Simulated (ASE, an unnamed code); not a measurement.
# Molecular dynamics of random fluorite-type alloy of CaF2 and CdF2 (96 atoms), part 2 of 2

How do the atoms of random fluorite-type alloy of CaF2 and CdF2 (96 atoms) move, and what local order do they keep?

unnamed code; Kohn-Sham DFT, PBE, PAW (set soft_2), plane waves.

The cell: 28 Ca, 64 F and 4 Cd. The host structure and its lattice constant were typed by rule, without a check against the phase diagram. The Brillouin zone is sampled at Γ only, in a cell whose shortest periodic width is 11 Å.

So far. Step 2 (Dynamics started at 900 K): Over the second half of 63 fs the temperature averages 644 K, rising from about 599 to 699 K (means over the first and last quarter of that half). From first frame to last F has the largest mean square displacement, 0.12 Å² at the end; the farthest move is 0.76 Å. The mean temperature of 644 K lies well off the 900 K of the input, so the thermostat hasn't yet brought the run to equilibrium. The run spans 0.06 ps, too short for its means to be equilibrium values.

### 4. Single point at the last frame

The last frame is solved again with fuller output, to read the electronic structure of a thermally displaced geometry.

input.yaml

```yaml
crystal:
  lattice:
    - [10.9078, 0.0, 0.0]
    - [0.0, 10.9078, 0.0]
    - [0.0, 0.0, 10.9078]
  atoms:
    - { symbol: Ca, position: [0.00628, 0.98726, 0.0102] }
    - { symbol: F, position: [0.11768, 0.15648, 0.126] }
    - { symbol: F, position: [0.392, 0.35757, 0.36879] }
    - { symbol: Ca, position: [0.99267, 0.24834, 0.25284] }
    [... 86 atom lines left out ...]
    - { symbol: Ca, position: [0.75709, 0.49727, 0.75162] }
    - { symbol: F, position: [0.89419, 0.60815, 0.87133] }
    - { symbol: F, position: [0.60714, 0.87487, 0.61655] }
    - { symbol: Ca, position: [0.74771, 0.75021, 0.51756] }
    - { symbol: F, position: [0.86522, 0.85339, 0.63121] }
    - { symbol: F, position: [0.64255, 0.62473, 0.87526] }
kpoints:
  mp_grid: { grid: [1, 1, 1] }
hamiltonian:
  xc: pbe
scf:
  occupations: { method: fixed }
output:
  forces: true
  stress: true
  populations: true
  dos:
    method: { smearing: { sigma: 0.15 } }
    de: 0.1
    projected: { site_lists: { Ca: [Ca], Cd: [Cd], F: [F] } }
  eigenvalues: true
  bader: true
  write_density: true
  write_potential: true
  volumetric_format: npy
```

The run is started by

```sh
dft run input.yaml --threads 4 --pin off --max-ram 8192MiB --backend cpu --events-out ev --progress --plain --runs-dir out
```

Wall time 2.4 min (4 threads of Arm Neoverse V2, shared host); peak memory 1.9 GiB; 9.5 min of CPU time.

The run gave:

```
free energy                                      : -135793.5180 eV
free energy per atom                             : -1414.5158 eV/atom
SCF cycles                                       : 8
pressure                                         : 6.098 GPa
r.m.s. force component                           : 0.7016 eV/Å
longest force                                    : 3.599 eV/Å
Fermi energy                                     : 4.378 eV
gap (highest filled to lowest empty level) : 4.96 eV
spilling of the projection                       : 0.008073
```

Length of the force by element:

| element | coordination | atoms | mean length of the force (eV/Å) | spread | least | most |
| --- | --- | --- | --- | --- | --- | --- |
| Ca | all | 28 | 1.21 | 0.685 | 0.370 | 3.60 |
| Cd | all | 4 | 1.38 | 0.599 | 0.623 | 2.14 |
| F | all | 64 | 1.00 | 0.469 | 0.273 | 2.14 |

Löwdin charges by element (they lack the spilled electrons, 0.068 e an atom on average):

| element | coordination | atoms | mean charge (e) | spread | least | most |
| --- | --- | --- | --- | --- | --- | --- |
| Ca | all | 28 | 1.74 | 0.0025 | 1.74 | 1.75 |
| Cd | all | 4 | 1.56 | 0.0042 | 1.55 | 1.56 |
| F | all | 64 | -0.758 | 0.0116 | -0.771 | -0.723 |

Charge against the make-up of the first shell:

| Ca neighbours of F | atoms | mean charge (e) |
| --- | --- | --- |
| 2 | 6 | -0.733 |
| 3 | 20 | -0.75 |
| 4 | 38 | -0.766 |

Bader charges by element:

| element | coordination | atoms | mean Bader charge (e) | spread | least | most |
| --- | --- | --- | --- | --- | --- | --- |
| Ca | all | 28 | 1.65 | 0.0093 | 1.63 | 1.67 |
| Cd | all | 4 | 1.47 | 0.0031 | 1.47 | 1.47 |
| F | all | 64 | -0.815 | 0.0171 | -0.841 | -0.77 |

Density of states as counts of states in windows of 1 eV (from the Fermi level), total and the larger projections:

| from (eV) | to (eV) | total | F p | Cd d |
| --- | --- | --- | --- | --- |
| -10 | -6 | 0.0 | 0.0 | 0.0 |
| -6 | -5 | 29.6 | 4.8 | 24.5 |
| -5 | -4 | 13.5 | 4.5 | 8.4 |
| -4 | -3 | 35.2 | 31.6 | 1.3 |
| -3 | -2 | 133.1 | 125.2 | 1.8 |
| -2 | -1 | 136.6 | 130.7 | 2.0 |
| -1 | 0 | 73.7 | 71.1 | 1.5 |
| 0 | 1 | 2.3 | 2.0 | 0.3 |
| 1 | 4 | 0.0 | 0.0 | 0.0 |
| 4 | 5 | 1.1 | 0.1 | 0.0 |

With fixed occupations the program's Fermi level is the highest filled level; weight inside the gap is the broadening of levels at its edges.

Between -26 and -10 eV lie 296 more states.

The stored curve holds about 720 of the 808 electrons; the rest, give or take the few that broadening carries across the Fermi level, lie in deeper levels below its range.

The levels nearest the highest filled one (over half full), pooled over k-points and spins:

| level less the highest filled one (eV) | occupation |
| --- | --- |
| -0.368 | 2 |
| -0.361 | 2 |
| -0.324 | 2 |
| -0.221 | 2 |
| -0.0344 | 2 |
| 0 | 2 |
| 4.96 | 0 |
| 5.75 | 0 |
| 6.31 | 0 |
| 6.82 | 0 |
| 7.04 | 0 |
| 7.14 | 0 |

Electrostatic potential energy in the ac plane at fractional y = 0.497, with atoms of Ca and Cd within 0.2 Å of it. With pseudopotentials it is smooth inside the atoms' cores, unlike the true potential.

Ten even steps from '_' (-47 eV) to '@' (11 eV), each cell a mean:
```
..--##%%@@@@@@@@@@@@@@@@@@**==----==**%%@@@@@@@@@@@@@@@@%%++::
####%%@@@@@@@@@@@@@@@@@@@@##++++==++##@@@@@@@@@@@@@@@@@@@@%%##
@@@@@@@@@@@@@@@@@@@@@@@@@@@@%%####%%@@@@@@@@@@@@@@@@@@@@@@@@@@
@@@@@@@@@@@@%%####%%@@@@@@@@@@@@@@@@@@@@@@@@%%####%%@@@@@@@@@@
@@@@@@@@@@%%++::::==##@@@@@@@@@@@@@@@@@@%%##==::--**%%@@@@@@@@
@@@@@@@@@@##--____..++%%@@@@@@@@@@@@@@@@%%++..____--##@@@@@@@@
@@@@@@@@@@##==..__::**%%@@@@@@@@@@@@@@@@%%**::____==##@@@@@@@@
@@@@@@@@@@@@%%****##%%@@@@@@@@@@@@@@@@@@@@%%**++**##@@@@@@@@@@
@@@@@@@@@@@@@@@@@@@@@@@@@@@@@@%%@@@@@@@@@@@@@@%%@@@@@@@@@@@@@@
%%%%@@@@@@@@@@@@@@@@@@@@@@%%**++**%%@@@@@@@@@@@@@@@@@@@@@@%%%%
++**%%@@@@@@@@@@@@@@@@@@%%++..__..++%%@@@@@@@@@@@@@@@@@@%%**++
==++**%%@@@@@@@@@@@@@@@@%%==______++%%@@@@@@@@@@@@@@@@@@##++==
==++**%%@@@@@@@@@@@@@@@@%%**==::==##%%@@@@@@@@@@@@@@@@@@##++==
++**%%@@@@@@@@@@@@@@@@@@@@%%%%##%%@@@@@@@@@@@@@@@@@@@@@@%%**++
%%@@@@@@@@@@@@@@@@@@@@@@@@@@@@@@@@@@@@@@@@@@%%%%@@@@@@@@@@@@%%
@@@@@@@@@@@@%%######%%@@@@@@@@@@@@@@@@@@@@##++++**%%@@@@@@@@@@
@@@@@@@@@@%%++::..==##@@@@@@@@@@@@@@@@@@%%==____::**%%@@@@@@@@
@@@@@@@@@@##::____..**%%@@@@@@@@@@@@@@@@##--______++%%@@@@@@@@
@@@@@@@@@@##==....--##%%@@@@@@@@@@@@@@@@%%**--::==##%%@@@@@@@@
@@@@@@@@@@@@##****##%%@@@@@@@@@@@@@@@@@@@@%%%%##%%@@@@@@@@@@@@
@@@@@@@@@@@@@@@@@@@@@@@@@@@@@@@@@@@@@@@@@@@@@@@@@@@@@@@@@@@@@@
**##%%@@@@@@@@@@@@@@@@@@@@@@@@@@%%@@@@@@@@@@@@@@@@@@@@@@@@%%##
..--##%%@@@@@@@@@@@@@@@@@@%%##****##%%@@@@@@@@@@@@@@@@@@%%++..
__..++%%@@@@@@@@@@@@@@@@@@##++====++##%%@@@@@@@@@@@@@@@@##--__
```
Columns run along a (10.9 Å; values clipped at the 3rd and 97th percentile), rows up along c (10.9 Å). Atoms in or near the plane, at fractional coordinates: Ca at (0.00, 0.01), Ca at (0.25, 0.26), Cd at (0.99, 0.49), Ca at (0.26, 0.76), Cd at (0.51, 0.98), Ca at (0.74, 0.27), Ca at (0.49, 0.52), Ca at (0.76, 0.75).

Valence density in the ac plane at fractional y = 0.497, with atoms of Ca and Cd within 0.2 Å of it. It is the smooth field of the valence electrons, not physical close to the nuclei.

Ten steps, logarithmic in the rise over the least value, from '0' (0 e/Å³) to '9' (20 e/Å³), each cell a mean:
```
6520000000001379984100000000146
3210000000001257762100000000012
0000000000011123321000000000000
0000001221110000000000122100000
0000014564210000000002455310000
0000025776310000000013677520000
0000024665310000000013676420000
0000002332100000001111343200000
0000000000011000011110000000000
2111000000001234310000000000112
6521000000001466631000000000246
9741000000001467641000000001379
9741000000001355420000000001379
6421000000000112110000000000145
1111000000000000000100000000011
0000011221100000000012343100000
0000024665200000000024676310000
0000025776310000000025776410000
0000024665200000000013554200000
0011112332100000000001121000000
0011100000000000000000000000000
3210000000000001100000000000112
6520000000000134431000000000146
7631000000000368873100000000257
```
Columns run along a (10.9 Å), rows up along c (10.9 Å). Atoms in or near the plane, at fractional coordinates: Ca at (0.00, 0.01), Ca at (0.25, 0.26), Cd at (0.99, 0.49), Ca at (0.26, 0.76), Cd at (0.51, 0.98), Ca at (0.74, 0.27), Ca at (0.49, 0.52), Ca at (0.76, 0.75).

Mean Löwdin charges: Ca +1.74, Cd +1.56, F -0.76 e (they miss 0.81 % of the electrons, so they add up to more than the cell's charge). The charge on F changes by -0.016 e for each Ca neighbour that takes the place of another kind, on average. Mean Bader charges: Ca +1.65, Cd +1.47, F -0.81 e.

Local excerpt of 10 atoms (numbers count through the whole input) about Cd73, one of the 4 Cd atoms; x, y, z are measured from there.

| atom | x | y | z | distance (Å) | bonds | Löwdin charge (e) | Fx | Fy | Fz (eV/Å) |
| --- | --- | --- | --- | --- | --- | --- | --- | --- | --- |
| Cd73 | 0.00 | 0.00 | 0.00 | 0.00 | 8 | 1.55 | -0.09 | 1.05 | 1.39 |
| F15 | -1.39 | -1.17 | -1.18 | 2.17 | 4 | -0.74 | 0.45 | -1.03 | 0.34 |
| F65 | 1.36 | -1.34 | -1.16 | 2.24 | 4 | -0.75 | 0.02 | -0.22 | 0.30 |
| F44 | -1.45 | 1.40 | -1.04 | 2.27 | 4 | -0.74 | 0.79 | 0.55 | -0.90 |
| F96 | 1.45 | 1.43 | -1.11 | 2.32 | 4 | -0.72 | -0.14 | -0.18 | 0.68 |
| F11 | -1.42 | -1.22 | 1.52 | 2.40 | 4 | -0.75 | -0.48 | 0.02 | 0.03 |
| F74 | 1.27 | 1.39 | 1.58 | 2.46 | 4 | -0.73 | -0.21 | -0.47 | 0.33 |
| F57 | 1.17 | -1.30 | 1.80 | 2.51 | 4 | -0.75 | 1.17 | 0.73 | -1.63 |
| F30 | -1.56 | 1.66 | 1.45 | 2.70 | 4 | -0.76 | 1.05 | -1.05 | 1.16 |
| Ca64 | 0.06 | -2.66 | -2.43 | 3.60 | 8 | 1.74 | -0.12 | -0.18 | -0.80 |

The column of bonds counts only the pairs F-Ca within 3.18 Å, F-Cd within 2.91 Å; other neighbours, such as metal atoms beside each other in a compound, aren't counted, and periodic images can show an atom twice.

### 5. Other settings

Changed here: basis.xc_grid = 4, scf.mixing.algorithm = "anderson" and scf.mixing.beta = 0.5.

input.yaml, the sections that differ from step 4:

```yaml
scf:
  occupations: { method: fixed }
  mixing: { algorithm: anderson, beta: 0.5 }
output:
  forces: true
  stress: true
  populations: intrinsic
  dos:
    method: { smearing: { sigma: 0.08 } }
    de: 0.1
    projected: { site_lists: { Ca: [Ca], Cd: [Cd], F: [F] } }
  eigenvalues: true
basis:
  xc_grid: 4
# crystal, kpoints, hamiltonian: as in step 4
```

It took 33 s on 4 threads; peak memory 2.6 GiB.

Geometry and reference: those of the single point at the last frame.

Forces differ from those of the single point at the last frame by 0.013 meV/Å r.m.s., 0.0018 % of their size.

### 6. Summary of results

```yaml
mean_temperature_second_half: 643.9 K
temperature_swing_second_half: 46.26 K
mean_pressure_second_half: 6.545 GPa
free_energy_per_atom: -1414.5158 eV/atom
density: 3.567 g/cm³
pressure: 6.098 GPa
r_m_s_force_component: 0.7016 eV/Å
spacing_of_highest_filled_and_lowest_empty_level: 4.96 eV
wall_time_of_the_3_dft_runs: 18 min
```

**Reading.** Over the second half of 63 fs the temperature averages 644 K, rising from about 599 to 699 K (means over the first and last quarter of that half). The mean temperature of 644 K lies well off the 900 K of the input, so the thermostat hasn't yet brought the run to equilibrium. The run spans 0.06 ps, too short for its means to be equilibrium values. By these cutoffs all Ca atoms have 8, all Cd atoms have 8 and all F atoms have 4 bonded neighbours. The highest filled and lowest empty levels differ by 4.96 eV at Γ alone; the mesh holds the band edges only if they fold onto it, so the gap at this level can be narrower or closed, while semilocal functionals tend to narrow gaps against experiment.

Caveats: The pressure of 6.1 GPa is that of one thermal frame at a volume set beforehand, without the kinetic term.

[Logs are printed without paths, hosts, clocks, repeated set-up lines and the standing remarks that a program may print on its own settings, such as how far it seeks lower states.]

[Hosts, paths, dates, database ids (printed as entryN), source tags and the programs' standing remarks are cut or masked in the printed files.]
